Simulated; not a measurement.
Entries from a set of simulations; values are calculated unless marked as measured.

## HfTi2 in the C11b ordering: lattice stability ahead of a resistivity run

Symmetry: I4/mmm, No. 139, tetragonal system. The conventional cell has a = 3.453 Å, b = 3.453 Å, c = 9.600 Å, α = 90.00°, β = 90.00°, γ = 90.00°. Nearest to Hf lie 10 Ti at 2.99 to 3.04 Å. Nearest to Ti lie 4 Ti at 2.71 Å and 5 Hf at 2.99 to 3.04 Å. Farther neighbours are not listed.

```
Hf Ti
1.0
     3.45271    0.00000    0.00000
     0.00000    3.45271    0.00000
     1.72636    1.72636    4.79988
Hf Ti
1 2
Direct
  0.00000 0.00000 0.00000
  0.68820 0.68820 0.62361
  0.31180 0.31180 0.37639
```

```yaml
method: DFT PBE, scalar-relativistic, plane waves, PAW
program: unnamed code
settings_of_one_run: cutoff 420 eV, 8×8×8 k-mesh, Methfessel-Paxton occupations, smearing width 0.2 eV, 2×2×2 q-mesh
cost: 6 runs, 2.7 min in all on 4 threads of Intel Xeon Platinum 8488C (Sapphire Rapids), shared host (the runs of this entry)
notes: The structure was built from a prototype and need not be the compound’s stable phase. The program’s warnings: phonon interpolation lacks quadrupole term and vibrations at or below zero. No spin–orbit coupling, which matters for Hf. The structure is a hand-built model. The structure was built by hand as an ordered model, and its stability against other phases was not tested.
phonon_run_of_the_rows_without_a_label_of_their_own: PBE, q 2×2×2, k 8×8×8
softest_mode_on_the_q_mesh: -122 cm⁻¹ at q = (0.5, 0.5, 0.5)
highest_frequency_solved_or_plainly_interpolated: 271 cm⁻¹
```

The lattice is dynamically unstable at this level: a mode at q = (0.5, 0.5, 0.5) is imaginary, 122i cm⁻¹, so no harmonic coupling constant or resistivity is defined for this structure. These meshes are coarse, and single modes of a metal can move by tens of cm⁻¹ with the k mesh. Spin–orbit coupling, left out here, matters for Hf.

[Logs are printed without paths, hosts, clocks, repeated set-up lines and the standing remarks that a program may print on its own settings, such as how far it seeks lower states.]

[Hosts, paths, dates, database ids (printed as entryN), source tags and the programs' standing remarks are cut or masked in the printed files.]
